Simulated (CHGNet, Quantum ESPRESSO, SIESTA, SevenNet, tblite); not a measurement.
# Binding in twisted Ti2CO2 MXene alternating trilayer, 21.79° (105 atoms), from plane waves to learned potentials

Aim: the interaction energy between the parts of twisted Ti2CO2 MXene alternating trilayer, 21.79° (105 atoms) at a plane-wave level, and what other programs and methods make of it.

The results are calculated values.

### Step 1. The cell

The cell holds 105 atoms (21 C, 42 Ti and 42 O), with edges of 8.02, 8.02 and 31.11 Å. Recipe: Ti2CO2 MXene (a = 3.03 Å) under Ti2CO2 MXene (a = 3.03 Å), alternating trilayer, commensurate cell of 7 unit cells a layer, twist 21.79 deg; facing planes 2.9, 2.89 Å apart; 12 Å of vacuum; layers as built, displaced by a Gaussian of 0.01 Å. Regions: layer 1, 35 atoms; layer 2, 35 atoms; layer 3, 35 atoms.

### Step 2. The reference input

Quantum ESPRESSO 7.5: Kohn-Sham DFT, PBE+D3(BJ), SSSP efficiency 1.3.0 pseudopotentials, plane waves. Its input, pw.in, for the unchanged cell:

```
&control
  calculation = 'scf'
  pseudo_dir = './pseudo'
  outdir = './tmp'
  disk_io = 'none'
  tprnfor = .true.
/
&system
  ibrav = 0
  nat = 105
  ntyp = 3
  ecutwfc = 60
  ecutrho = 480
  nosym = .true.
  occupations = 'smearing'
  smearing = 'fd'
  degauss = 0.003675
  vdw_corr = 'dft-d3'
  dftd3_version = 4
  dftd3_threebody = .false.
/
&electrons
  conv_thr = 5.3e-07
  electron_maxstep = 100
  mixing_beta = 0.2
  mixing_mode = 'local-TF'
  diagonalization = 'david'
/
ATOMIC_SPECIES
C 12.011 C.upf
Ti 47.867 Ti.upf
O 15.999 O.upf
CELL_PARAMETERS angstrom
8.01660 0.00000 0.00000
-4.00830 6.94258 0.00000
0.00000 0.00000 31.11000
ATOMIC_POSITIONS crystal
C 0.99837 0.99918 0.26430
Ti 0.19105 0.23781 0.30633
Ti 0.24001 0.04682 0.22285
O 0.23967 0.05109 0.33614
[... 99 atom lines left out ...]
O 0.09415 0.61875 0.80703
O 0.04712 0.81125 0.66431
K_POINTS gamma
```

```console
$ OMP_NUM_THREADS=1 mpirun -np 4 pw.x -in pw.in > output.txt
```

The job ended after 21 min (4 MPI ranks of Arm Neoverse V1, shared host; peak memory 6.8 GiB; 85 min of CPU time).

It converged with an r.m.s. force component of 0.21 eV/Å.

### Step 3. The levels

Every level solves the same cells as single points. CPU time is summed over a level's finished runs, on a host shared with the other runs, so it is rough; the force column is the median over cells of the r.m.s. difference of force components from the reference.

| level | basis or training data | k-points | runs finished | CPU time | peak memory (GiB) | force difference (meV/Å) |
| --- | --- | --- | --- | --- | --- | --- |
| QE, PBE+D3(BJ) | plane waves, SSSP efficiency, 60/480 Ry | Γ | 3 of 3 | 2.5 h | 6.8 | reference |
| tblite GFN1-xTB | tight binding with its own dispersion term | Γ | 3 of 3 | - | - | 495 |
| CHGNet 0.3.0 | trained on PBE(+U) plane-wave data | - | 3 of 3 | - | - | 117 |
| SevenNet 0 | trained on PBE(+U) plane-wave data | - | 3 of 3 | - | - | 241 |

The reference's own r.m.s. force component runs from 205 to 223 meV/Å over these cells.

### Step 4. Interaction energy

Whole cell less its two parts, each frozen at its place in the whole and solved in the same cell at the same level, so that each level's energy zero cancels. The face is 55.66 Å²; the nearest atoms of the two parts stand 2.90 Å apart.

```tsv
level	interaction (eV)	per area (meV/Å²)	with counterpoise (meV/Å²)	pairwise dispersion term (meV/Å²)	the rest (meV/Å²)	net force on the upper part, outwards (eV/Å)
QE, PBE+D3(BJ)	-1.674	-30.1	-	-32.8	2.7	-0.48
tblite GFN1-xTB	-2.254	-40.5	-	-	-	-2.04
CHGNet 0.3.0	0.064	1.1	-	-	-	0.74
SevenNet 0	0.484	8.7	-	-	-	-0.21
```

The rest is the uncorrected interaction less the dispersion term. Worked for the reference: -97382.1090 eV for the whole, less -64920.8302 and -32459.6049 eV for the parts, leaves -1.6739 eV; over 55.66 Å² that is -30.1 meV/Å², or -0.48 J/m².

### Step 5. Findings

With plane waves (PBE+D3(BJ)) the parts bind by 30.1 meV/Å² at this geometry: the dispersion term gives -32.8 and the rest 2.7 meV/Å². The reference's net force on the upper part is 0.48 eV/Å towards the lower one, so its minimum lies at another spacing. The net force on the upper part has the other sign in CHGNet 0.3.0.

The learned potentials give 1.1 (CHGNet 0.3.0) and 8.7 (SevenNet 0) meV/Å². They carry no dispersion term, so the fair yardstick is the reference without it, 2.7 meV/Å². tblite GFN1-xTB gives -40.5 meV/Å², 1.3 times the reference.

**Limits.** The parts are frozen, so their deformation isn't counted. The parts also feel their periodic images across the vacuum, and no dipole correction is made. No level relaxed the geometry, so these aren't equilibrium binding energies. The reference has no spin polarisation, so moments on Ti can't form in it, and no Hubbard term. The reference samples only Γ, in a cell whose shortest periodic width is 7 Å. The reference isn't exact: its cutoffs and mesh weren't converged further here. The learned potentials mimic data converged in k, so the sampling error of the reference's coarse mesh counts against them here, while programs on the same mesh share it. Where levels are smeared, the DFT runs use Fermi–Dirac occupations at 580 K (0.05 eV), and energies are free energies.

[Logs are printed without paths, hosts, clocks, repeated set-up lines and the standing remarks that a program may print on its own settings, such as how far it seeks lower states.]

[Hosts, paths, dates, database ids (printed as entryN), source tags and the programs' standing remarks are cut or masked in the printed files.]
